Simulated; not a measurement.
# RbCl (001) on ZrN(001): work function and capacitance, part 2 of 5

How does RbCl (001) on ZrN(001) act as a gate dielectric or work-function layer?

Plane-wave DFT, PBE-D3(BJ), built-in PAW.

So far, work function, upper face (eV): step 2 (the bare metal) 2.34.

## Step 3: Film on the metal, relaxed, 18 atoms, units 1

System of this step: 1 unit of RbCl (001) on ZrN(001). The cell holds 18 atoms: 8 Zr, 8 N, 1 Rb and 1 Cl. Cell: a = 4.653 Å, b = 4.653 Å, c = 28.931 Å, α = 90.0°, β = 90.0°, γ = 90.0°. Regions: metal, 16 atoms (8 Zr and 8 N); film, 2 atoms (1 Rb and 1 Cl). Vacuum lies along c.

The structure is relaxed first, because levels and dipoles at a surface follow the positions of the outer atoms.

input.yaml

```yaml
crystal:
  lattice:
    - [4.65276262, 0.0, 0.0]
    - [0.0, 4.65276262, 0.0]
    - [0.0, 0.0, 28.9314150836]
  atoms:
    - { symbol: Zr, position: [0.0, 0.5, 0.3110805321] }
    - { symbol: Zr, position: [0.5, 0.0, 0.3110805321] }
    - { symbol: "N", position: [0.0, 0.0, 0.3110805321] }
    - { symbol: "N", position: [0.5, 0.5, 0.3110805321] }
    - { symbol: Zr, position: [0.0, 0.0, 0.3892414179] }
    - { symbol: Zr, position: [0.5, 0.5, 0.3892414179] }
    - { symbol: "N", position: [0.0, 0.5, 0.3892414179] }
    - { symbol: "N", position: [0.5, 0.0, 0.3892414179] }
    - { symbol: Zr, position: [0.0, 0.5, 0.4674023036] }
    - { symbol: Zr, position: [0.5, 0.0, 0.4674023036] }
    - { symbol: "N", position: [0.0, 0.0, 0.4674023036] }
    - { symbol: "N", position: [0.5, 0.5, 0.4674023036] }
    - { symbol: Zr, position: [0.0, 0.0, 0.5455631893] }
    - { symbol: Zr, position: [0.5, 0.5, 0.5455631893] }
    - { symbol: "N", position: [0.0, 0.5, 0.5455631893] }
    - { symbol: "N", position: [0.5, 0.0, 0.5455631893] }
    - { symbol: Rb, position: [0.0, 0.0, 0.6889194679] }
    - { symbol: Cl, position: [0.5, 0.5, 0.6889194679] }
kpoints:
  mp_grid: { grid: [8, 8, 1] }
hamiltonian:
  xc: pbe
  dispersion: d3bj
scf:
  occupations: { method: fermi_dirac, width: 0.1 }
  convergence: { dr2_threshold: 1.0e-09 }
efield:
  axis: 3
  dipole_correction: true
  ramp_position: 0.97
  ramp_width: 0.06
relax:
  f_tol: 0.01
  max_steps: 90
  constraints: [{ sites: [0, 1, 2, 3, 4, 5, 6, 7] }]
output:
  write_potential: true
  write_density: true
  volumetric_format: npy
```

Launch:

```sh
> dft run input.yaml --threads 4 --pin off --max-ram 12288MiB --backend cpu --events-out ev --progress --plain --runs-dir out
```

Numbers of over 12 decimals in the logs are rounded to 6 here.

Log:

```text
[...]
Crystal: 18 atoms, lattice volume = 626.313 Å³
Basis set: ecut = 420 eV, 12225 PW (Γ), exchange–correlation on 64×64×400 points (8 copies of the dense FFT grid, shifted against one another)
Bands: 94, of which v1, the nominal top of the filled ones, is band 76 counted from 1 (75 counted from 0)
Symmetry: 8 space group operations
[...]
k-points: 15 of 64
[...]
SCF iter   1: F=—  HF=-40921.891479 eV  |F-HF|=—  |Δ(HF+E_count)|=         —  Δρ=2.03e-3  dr2=2.36e-1  ethr=1.77e-3  p=-0.011 e·Å  D=-3.05e-3 V/Å  ΔV_dip=0.09 eV  dr2_dipole=4.36e-2  V_vac-E_F(+/−)=2.64/2.55 eV  ⟨swp⟩=7.8  Hψ=6378  notcnv=0  defer=2
[...]
SCF iter  11: F=-40921.866789 eV  HF=-40921.866789 eV  |F-HF|=2.72e-9  |Δ(HF+E_count)|=   1.31e-9  Δρ=3.12e-7  dr2=7.96e-10  ethr=1.00e-12  p=0.022 e·Å  D=6.36e-3 V/Å  ΔV_dip=-0.18 eV  dr2_dipole=6.58e-11  V_vac-E_F(+/−)=2.23/2.42 eV  ⟨swp⟩=7.6  Hψ=9933  notcnv=0
SCF 1 converged in 11 iterations: F = -40921.866789 eV  dr2 = 7.96e-10
[...]
relax step   1: F+E_penalty+E_count = -40921.86678893 eV  Δ(F+E_penalty+E_count) = +0.000e0 eV  max|allowed force component| = 1.776e0 eV/Å  Δτ_max = 0.0000 Å  (11 SCF iters, accepted)
[...]
SCF iter  11: F=-40922.034340 eV  HF=-40922.034340 eV  |F-HF|=5.82e-11  |Δ(HF+E_count)|=  2.47e-10  Δρ=9.18e-8  dr2=1.94e-10  ethr=1.00e-12  p=0.023 e·Å  D=6.77e-3 V/Å  ΔV_dip=-0.20 eV  dr2_dipole=3.10e-12  V_vac-E_F(+/−)=2.14/2.34 eV  ⟨swp⟩=9.0  Hψ=8648  notcnv=0
SCF 2 converged in 11 iterations: F = -40922.034340 eV  dr2 = 1.94e-10
relax step   2: F+E_penalty+E_count = -40922.03434006 eV  Δ(F+E_penalty+E_count) = -1.676e-1 eV  max|allowed force component| = 1.504e0 eV/Å  Δτ_max = 0.1912 Å  (11 SCF iters, accepted)
[...]
SCF iter  11: F=-40922.179025 eV  HF=-40922.179025 eV  |F-HF|=3.35e-10  |Δ(HF+E_count)|=  4.51e-10  Δρ=8.72e-8  dr2=1.37e-10  ethr=1.00e-12  p=0.050 e·Å  D=1.45e-2 V/Å  ΔV_dip=-0.42 eV  dr2_dipole=3.40e-12  V_vac-E_F(+/−)=1.95/2.37 eV  ⟨swp⟩=8.9  Hψ=9092  notcnv=0
SCF 3 converged in 11 iterations: F = -40922.179025 eV  dr2 = 1.37e-10
relax step   3: F+E_penalty+E_count = -40922.17902513 eV  Δ(F+E_penalty+E_count) = -1.447e-1 eV  max|allowed force component| = 1.906e-1 eV/Å  Δτ_max = 0.1937 Å  (11 SCF iters, accepted)
[... from here on, the SCF cycles and remarks between the steps are left out ...]
relax step   4: F+E_penalty+E_count = -40922.23239250 eV  Δ(F+E_penalty+E_count) = -5.337e-2 eV  max|allowed force component| = 1.794e-1 eV/Å  Δτ_max = 0.1950 Å  (10 SCF iters, accepted)
relax step   5: F+E_penalty+E_count = -40922.28214084 eV  Δ(F+E_penalty+E_count) = -4.975e-2 eV  max|allowed force component| = 1.872e-1 eV/Å  Δτ_max = 0.1947 Å  (12 SCF iters, accepted)
relax step   6: F+E_penalty+E_count = -40922.32870123 eV  Δ(F+E_penalty+E_count) = -4.656e-2 eV  max|allowed force component| = 1.813e-1 eV/Å  Δτ_max = 0.1948 Å  (11 SCF iters, accepted)
relax step   7: F+E_penalty+E_count = -40922.36476594 eV  Δ(F+E_penalty+E_count) = -3.606e-2 eV  max|allowed force component| = 1.113e-1 eV/Å  Δτ_max = 0.1946 Å  (12 SCF iters, accepted)
relax step   8: F+E_penalty+E_count = -40922.36735985 eV  Δ(F+E_penalty+E_count) = -2.594e-3 eV  max|allowed force component| = 1.565e-1 eV/Å  Δτ_max = 0.1953 Å  (12 SCF iters, accepted)
relax step   9: F+E_penalty+E_count = -40922.37338868 eV  Δ(F+E_penalty+E_count) = -6.029e-3 eV  max|allowed force component| = 2.771e-2 eV/Å  Δτ_max = 0.0873 Å  (11 SCF iters, accepted)
relax step  10: F+E_penalty+E_count = -40922.37349842 eV  Δ(F+E_penalty+E_count) = -1.097e-4 eV  max|allowed force component| = 1.874e-2 eV/Å  Δτ_max = 0.0088 Å  (9 SCF iters, accepted)
SCF iter   1: F=—  HF=-40922.374552 eV  |F-HF|=—  |Δ(HF+E_count)|=         —  Δρ=5.84e-5  dr2=1.24e-4  ethr=9.65e-7  p=0.083 e·Å  D=2.39e-2 V/Å  ΔV_dip=-0.69 eV  dr2_dipole=1.40e-6  V_vac-E_F(+/−)=1.66/2.35 eV  ⟨swp⟩=2.3  Hψ=2447  notcnv=0
[...]
SCF iter   8: F=-40922.373521 eV  HF=-40922.373521 eV  |F-HF|=6.77e-10  |Δ(HF+E_count)|=   4.02e-9  Δρ=1.38e-7  dr2=1.84e-10  ethr=1.00e-12  p=0.084 e·Å  D=2.42e-2 V/Å  ΔV_dip=-0.70 eV  dr2_dipole=1.72e-12  V_vac-E_F(+/−)=1.65/2.35 eV  ⟨swp⟩=8.0  Hψ=10022  notcnv=0
SCF 11 converged in 8 iterations: F = -40922.373521 eV  dr2 = 1.84e-10
relax step  11: F+E_penalty+E_count = -40922.37352114 eV  Δ(F+E_penalty+E_count) = -2.272e-5 eV  max|allowed force component| = 2.803e-3 eV/Å  Δτ_max = 0.0066 Å  (8 SCF iters, accepted)
NSCF: frozen V_eff on 15 k-points
the search or the solves at the SCF's close seem to have found levels that the self-consistency loop had missed (the run counts 1). By its estimate they hold 3.52e-12 electrons. The energies and the density leave them out; if the run goes on with those levels, later outputs use occupations computed again with them
[...]
SCF converged after 8 iterations
Free energy (F): -40922.373521 eV
[...]
Internal energy: -40922.089013 eV  (E = F + TS)
E sigma→0 (E₀):  -40922.231267 eV
Entropy (-TS):   -0.284508 eV (-15.806 meV/atom)
Fermi energy:    4.988270 eV
Dipole field:    D = 0.024242 V/Å  (p = 0.083908 e·Å, saw-weighted, corrected)
Work function:   Φ+ = 1.6487 eV   Φ− = 2.3502 eV
[...]
--- Forces (eV/Å), atoms counted from 1 ---
  atom   1  Zr    -0.00000000     0.00000000     1.70594166
  atom   2  Zr     0.00000000     0.00000000     1.70594166
  atom   3  N      0.00000000     0.00000000    -0.85118694
  atom   4  N      0.00000000     0.00000000    -1.01579145
  atom   5  Zr    -0.00000000     0.00000000     0.34375401
  atom   6  Zr    -0.00000000     0.00000000     0.27663281
  atom   7  N      0.00000000     0.00000000    -1.08250825
  atom   8  N     -0.00000000     0.00000000    -1.08250825
  atom   9  Zr    -0.00000000     0.00000000     0.00130111
  atom  10  Zr     0.00000000     0.00000000     0.00130111
  atom  11  N      0.00000000     0.00000000    -0.00023553
  atom  12  N     -0.00000000     0.00000000    -0.00140970
  atom  13  Zr    -0.00000000     0.00000000     0.00197666
  atom  14  Zr    -0.00000000     0.00000000     0.00248140
  atom  15  N      0.00000000     0.00000000    -0.00280252
  atom  16  N     -0.00000000     0.00000000    -0.00280252
  atom  17  Rb    -0.00000000     0.00000000    -0.00004075
  atom  18  Cl     0.00000000     0.00000000    -0.00006651
  max |Σ_I F_I| component: 2.20e-5 eV/Å
--- Band table (eV; the first three rows and the last of 15) ---
  k-point 0: bands = [... 72 lower, 2.5698, 2.5698, 2.7525, 2.7525, 3.5606, 4.4649, 4.5794, 4.5794, ... 14 higher]
  k-point 1: bands = [... 72 lower, 2.6289, 2.7782, 3.0875, 3.1752, 4.0075, 4.6219, 4.7472, 4.7867, ... 14 higher]
  k-point 2: bands = [... 72 lower, 2.9134, 3.5734, 3.8911, 4.1324, 4.5649, 4.7895, 4.9241, 5.2128, ... 14 higher]
  k-point 14: bands = [... 72 lower, 5.6202, 6.0402, 6.0402, 6.5306, 6.8478, 6.8601, 6.9069, 6.9069, ... 14 higher]
--- Relaxed structure (11 steps of the walk, 11 accepted, 0 SCFs on fresh bases) ---
  F+E_penalty+E_count = -40922.37352114 eV   max|allowed force component| = 2.803e-3 eV/Å
  atoms:
    - { symbol: Zr, position: [0.0, 0.500000, 0.311081] }
    - { symbol: Zr, position: [0.500000, 0.0, 0.311081] }
    - { symbol: N, position: [0.0, 0.0, 0.311081] }
    - { symbol: N, position: [0.500000, 0.500000, 0.311081] }
    - { symbol: Zr, position: [0.0, 0.0, 0.389241] }
    - { symbol: Zr, position: [0.500000, 0.500000, 0.389241] }
    - { symbol: N, position: [0.0, 0.500000, 0.389241] }
    - { symbol: N, position: [0.500000, 0.0, 0.389241] }
    - { symbol: Zr, position: [0, 0.500000, 0.467349] }
    - { symbol: Zr, position: [0.500000, 0.0, 0.467349] }
    - { symbol: N, position: [0, 0.0, 0.467712] }
    - { symbol: N, position: [0.500000, 0.500000, 0.469480] }
    - { symbol: Zr, position: [0, 0.0, 0.540835] }
    - { symbol: Zr, position: [0.500000, 0.500000, 0.545522] }
    - { symbol: N, position: [0, 0.500000, 0.547046] }
    - { symbol: N, position: [0.500000, 0.0, 0.547046] }
    - { symbol: Rb, position: [0, 0.0, 0.659049] }
    - { symbol: Cl, position: [0.500000, 0.500000, 0.645551] }
```

It took 5.6 min on 4 threads of Arm Neoverse V1, shared host; peak memory 1.8 GiB.

Step by step:

| step | energy less that of the first step (eV) | largest force component (eV/Å) |
| --- | --- | --- |
| 1 | 0.0000 | 1.7759 |
| 2 | -0.1676 | 1.5043 |
| 3 | -0.3122 | 0.1906 |
| 4 | -0.3656 | 0.1794 |
| 5 | -0.4154 | 0.1872 |
| 6 | -0.4619 | 0.1813 |
| 7 | -0.4980 | 0.1113 |
| 8 | -0.5006 | 0.1565 |
| 9 | -0.5066 | 0.0277 |
| 10 | -0.5067 | 0.0187 |
| 11 | -0.5067 | 0.0028 |

The run keeps the 8 symmetry operations that it works with, so distortions that break them were not tested.

The atoms that moved most (Å):

| atom | dx | dy | dz | length |
| --- | --- | --- | --- | --- |
| Cl18 | 0.000 | 0.000 | -1.255 | 1.255 |
| Rb17 | 0.000 | 0.000 | -0.864 | 0.864 |
| Zr13 | 0.000 | 0.000 | -0.137 | 0.137 |
| N12 | 0.000 | 0.000 | 0.060 | 0.060 |
| N16 | 0.000 | 0.000 | 0.043 | 0.043 |
| N15 | 0.000 | 0.000 | 0.043 | 0.043 |
| N11 | 0.000 | 0.000 | 0.009 | 0.009 |

The relaxed structure:

```xyz
18
Lattice="4.6528 0.0000 0.0000 0.0000 4.6528 0.0000 0.0000 0.0000 28.9314" Properties=species:S:1:pos:R:3
Zr    0.0000    2.3264    9.0000
Zr    2.3264    0.0000    9.0000
N     0.0000    0.0000    9.0000
N     2.3264    2.3264    9.0000
Zr    0.0000    0.0000   11.2613
Zr    2.3264    2.3264   11.2613
N     0.0000    2.3264   11.2613
N     2.3264    0.0000   11.2613
Zr    0.0000    2.3264   13.5211
Zr    2.3264    0.0000   13.5211
N     0.0000    0.0000   13.5316
N     2.3264    2.3264   13.5827
Zr    0.0000    0.0000   15.6471
Zr    2.3264    2.3264   15.7827
N     0.0000    2.3264   15.8268
N     2.3264    0.0000   15.8268
Rb    0.0000    0.0000   19.0672
Cl    2.3264    2.3264   18.6767
```

This step gave:

- energy at zero smearing: -40922.2313 eV
- work function, upper face: 1.649 eV
- work function, lower face: 2.350 eV
- dipole along the normal: 0.08391 e·Å
- step between the vacuum levels: -0.7014 eV

Running mean over 2.261 and then 3.29 Å of the planar mean; the ramp of the sawtooth is left out. Electron's electrostatic potential energy less the Fermi level against z:

| z (Å) | electron's electrostatic potential energy less the Fermi level (eV) |
| --- | --- |
| 4 | 2.33 |
| 5 | 2.25 |
| 6 | 1.65 |
| 7 | -1.24 |
| 8 | -5.27 |
| 9 | -9.12 |
| 10 | -11.2 |
| 11 | -11.4 |
| 12 | -11.4 |
| 13 | -11.5 |
| 14 | -11.6 |
| 15 | -11.1 |
| 16 | -8.58 |
| 17 | -6.35 |
| 18 | -4.95 |
| 19 | -4.07 |
| 20 | -2.81 |
| 21 | -0.539 |
| 22 | 1.13 |
| 23 | 1.50 |
| 24 | 1.59 |
| 25 | 1.63 |

The relaxation took 11 steps and lowered the energy by 0.51 eV; the largest force on the free atoms ends at 0.0028 eV/Å.

The work function is now 1.65 eV, -0.69 eV from the bare metal.

## Step 4: Atoms held, 18 atoms, units 1, field 0.1 V/Å

A sawtooth potential applies the field, turning back in the middle of the vacuum. With the dipole correction the typed value is the field outside the slab. The induced dipole is small, so the SCF threshold is tight.

input.yaml

```yaml
crystal:
  lattice:
    - [4.65276262, 0.0, 0.0]
    - [0.0, 4.65276262, 0.0]
    - [0.0, 0.0, 28.9314150836]
  atoms:
    - { symbol: Zr, position: [0.0, 0.5, 0.3110805321] }
    - { symbol: Zr, position: [0.5, 0.0, 0.3110805321] }
    - { symbol: "N", position: [0.0, 0.0, 0.3110805321] }
    - { symbol: "N", position: [0.5, 0.5, 0.3110805321] }
    - { symbol: Zr, position: [0.0, 0.0, 0.3892414179] }
    - { symbol: Zr, position: [0.5, 0.5, 0.3892414179] }
    - { symbol: "N", position: [0.0, 0.5, 0.3892414179] }
    - { symbol: "N", position: [0.5, 0.0, 0.3892414179] }
    - { symbol: Zr, position: [0.0, 0.5, 0.46734866] }
    - { symbol: Zr, position: [0.5, 0.0, 0.46734866] }
    - { symbol: "N", position: [0.0, 0.0, 0.4677118172] }
    - { symbol: "N", position: [0.5, 0.5, 0.4694797122] }
    - { symbol: Zr, position: [0.0, 0.0, 0.5408347945] }
    - { symbol: Zr, position: [0.5, 0.5, 0.5455216356] }
    - { symbol: "N", position: [0.0, 0.5, 0.5470458342] }
    - { symbol: "N", position: [0.5, 0.0, 0.5470458342] }
    - { symbol: Rb, position: [0.0, 0.0, 0.6590494855] }
    - { symbol: Cl, position: [0.5, 0.5, 0.6455508623] }
kpoints:
  mp_grid: { grid: [8, 8, 1] }
hamiltonian:
  xc: pbe
  dispersion: d3bj
scf:
  occupations: { method: fermi_dirac, width: 0.1 }
  convergence: { dr2_threshold: 1.0e-10 }
efield:
  axis: 3
  dipole_correction: true
  ramp_position: 0.97
  ramp_width: 0.06
  amplitude: 0.1
output:
  write_potential: true
  write_density: true
  volumetric_format: npy
```

Log:

```text
[...]
Crystal: 18 atoms, lattice volume = 626.313 Å³
Basis set: ecut = 420 eV, 12225 PW (Γ)
Bands: 94, of which v1, the nominal top of the filled ones, is band 76 counted from 1 (75 counted from 0)
Symmetry: 8 space group operations
[...]
k-points: 15 of 64
[...]
SCF iter   1: F=—  HF=-40944.362080 eV  |F-HF|=—  |Δ(HF+E_count)|=         —  Δρ=9.07e-2  dr2=9.59e1  ethr=3.10e-3  p=0.160 e·Å  D=4.62e-2 V/Å  ΔV_dip=-1.34 eV  dr2_dipole=3.11e-1  V_vac-E_F(+/−)=8.18/6.85 eV  ⟨swp⟩=8.4  Hψ=6905  notcnv=0  defer=1
[...]
SCF iter  27: F=-40922.393621 eV  HF=-40922.393621 eV  |F-HF|=5.09e-11  |Δ(HF+E_count)|=  5.09e-11  Δρ=3.00e-8  dr2=6.09e-11  ethr=1.00e-12  p=0.293 e·Å  D=8.46e-2 V/Å  ΔV_dip=-2.45 eV  dr2_dipole=4.27e-11  V_vac-E_F(+/−)=2.07/1.85 eV  ⟨swp⟩=14.7  Hψ=7148  notcnv=0
SCF 1 converged in 27 iterations: F = -40922.393621 eV  dr2 = 6.09e-11
[...]
SCF converged after 27 iterations
Free energy (F): -40922.393621 eV
[...]
Internal energy: -40922.108641 eV  (E = F + TS)
E sigma→0 (E₀):  -40922.251131 eV
Entropy (-TS):   -0.284979 eV (-15.832 meV/atom)
Fermi energy:    4.998987 eV
Dipole field:    D = 0.084564 V/Å  (p = 0.292695 e·Å, saw-weighted, corrected)
Work function:   not extracted (applied field tilts the vacuum); planar V_es + V_field profile in the machine report
[...]
--- Band table (eV; the first three rows and the last of 15) ---
  k-point 0: bands = [... 72 lower, 2.5803, 2.5803, 2.7641, 2.7641, 3.5726, 4.4763, 4.5914, 4.5914, ... 14 higher]
  k-point 1: bands = [... 72 lower, 2.6402, 2.7903, 3.0992, 3.1868, 4.0194, 4.6340, 4.7591, 4.7979, ... 14 higher]
  k-point 2: bands = [... 72 lower, 2.9255, 3.5848, 3.9026, 4.1441, 4.5769, 4.8013, 4.9359, 5.2090, ... 14 higher]
  k-point 14: bands = [... 72 lower, 5.6232, 6.0465, 6.0465, 6.5412, 6.8618, 6.8742, 6.9173, 6.9173, ... 14 higher]
```

The job ended after 1.8 min (4 threads; peak memory 2 GiB).

In the SCF lines HF is the Harris–Foulkes energy and dr2 the Hartree energy of the density residual, in eV; the loop may stop once dr2 is under the threshold and the program's other checks hold. Hψ counts applications of the Hamiltonian.

Numbers from this step:

```
energy at zero smearing : -40922.2511 eV
dipole along the normal : 0.2927 e·Å
```

The dipole is 0.293 e·Å.

## Step 5: Atoms held, 18 atoms, units 1, field -0.1 V/Å

input.yaml, as its differences from that of step 4:

```diff
@@ -37,3 +37,3 @@
   ramp_width: 0.06
-  amplitude: 0.1
+  amplitude: -0.1
 output:
```

Log:

```text
[...]
Crystal: 18 atoms, lattice volume = 626.313 Å³
Basis set: ecut = 420 eV, 12225 PW (Γ)
Bands: 94, of which v1, the nominal top of the filled ones, is band 76 counted from 1 (75 counted from 0)
Symmetry: 8 space group operations
[...]
k-points: 15 of 64
[...]
SCF iter   1: F=—  HF=-40944.410473 eV  |F-HF|=—  |Δ(HF+E_count)|=         —  Δρ=9.07e-2  dr2=9.60e1  ethr=3.10e-3  p=-0.160 e·Å  D=-4.63e-2 V/Å  ΔV_dip=1.34 eV  dr2_dipole=2.07e-1  V_vac-E_F(+/−)=6.74/8.07 eV  ⟨swp⟩=8.5  Hψ=6941  notcnv=0  defer=1
[...]
SCF iter  31: F=-40922.377023 eV  HF=-40922.377023 eV  |F-HF|=2.18e-10  |Δ(HF+E_count)|=  9.46e-11  Δρ=3.70e-8  dr2=2.42e-11  ethr=1.00e-12  p=-0.130 e·Å  D=-3.75e-2 V/Å  ΔV_dip=1.09 eV  dr2_dipole=2.40e-12  V_vac-E_F(+/−)=1.24/2.82 eV  ⟨swp⟩=17.5  Hψ=6919  notcnv=0
WARN: efield: at this solve's end the planar-averaged density reaches 1.34e-5 e/Å³ inside the ramp window [0.9354, 0.0646] (bound 1e-5 e/Å³); the window's nearer edge stands 7.13 Å from this solve's nearest atom along the axis. Its free energy, forces, stress, dipole, levels and responses can be off, and this figure does not tell by how much. A short vacuum, a low `basis.ecutwfc` or `basis.ecutrho_ratio` and negative occupations (`scf.occupations.method`) can put density there. See the manual's quickstart, § The vacuum guard
SCF 1 converged in 31 iterations: F = -40922.377023 eV  dr2 = 2.42e-11
[...]
SCF converged after 31 iterations
Free energy (F): -40922.377023 eV
[...]
Internal energy: -40922.093398 eV  (E = F + TS)
E sigma→0 (E₀):  -40922.235210 eV
Entropy (-TS):   -0.283624 eV (-15.757 meV/atom)
Fermi energy:    4.957636 eV
Dipole field:    D = -0.037548 V/Å  (p = -0.129963 e·Å, saw-weighted, corrected)
Work function:   not extracted (applied field tilts the vacuum); planar V_es + V_field profile in the machine report
[...]
Vacuum region:   at the solve's end the planar-averaged density reaches 1.34e-5 e/Å³ inside the ramp window [0.9354, 0.0646] (bound 1e-5 e/Å³)
[...]
--- Band table (eV; the first three rows and the last of 15) ---
  k-point 0: bands = [... 72 lower, 2.5394, 2.5394, 2.7210, 2.7210, 3.5286, 4.4335, 4.5477, 4.5477, ... 14 higher]
  k-point 1: bands = [... 72 lower, 2.5977, 2.7464, 3.0559, 3.1436, 3.9755, 4.5901, 4.7156, 4.7553, ... 14 higher]
  k-point 2: bands = [... 72 lower, 2.8816, 3.5420, 3.8597, 4.1006, 4.5329, 4.7579, 4.8923, 5.1931, ... 14 higher]
  k-point 14: bands = [... 72 lower, 5.5969, 6.0161, 6.0161, 6.5000, 6.8139, 6.8262, 6.8762, 6.8762, ... 14 higher]
```

The job ended after 2 min (4 threads; peak memory 2 GiB).

Numbers from this step:

```
energy at zero smearing : -40922.2352 eV
dipole along the normal : -0.1300 e·Å
```

The dipole is -0.130 e·Å.

(Part 2 of 5 ends here.)

[Logs are printed without paths, hosts, clocks, repeated set-up lines and the standing remarks that a program may print on its own settings, such as how far it seeks lower states.]

[Hosts, paths, dates, database ids (printed as entryN), source tags and the programs' standing remarks are cut or masked in the printed files.]

[Maps of the electrostatic potential energy from the program leave out the sawtooth potential of an applied field or a dipole correction, so their vacuum need not be flat; planar profiles and work functions include it.]
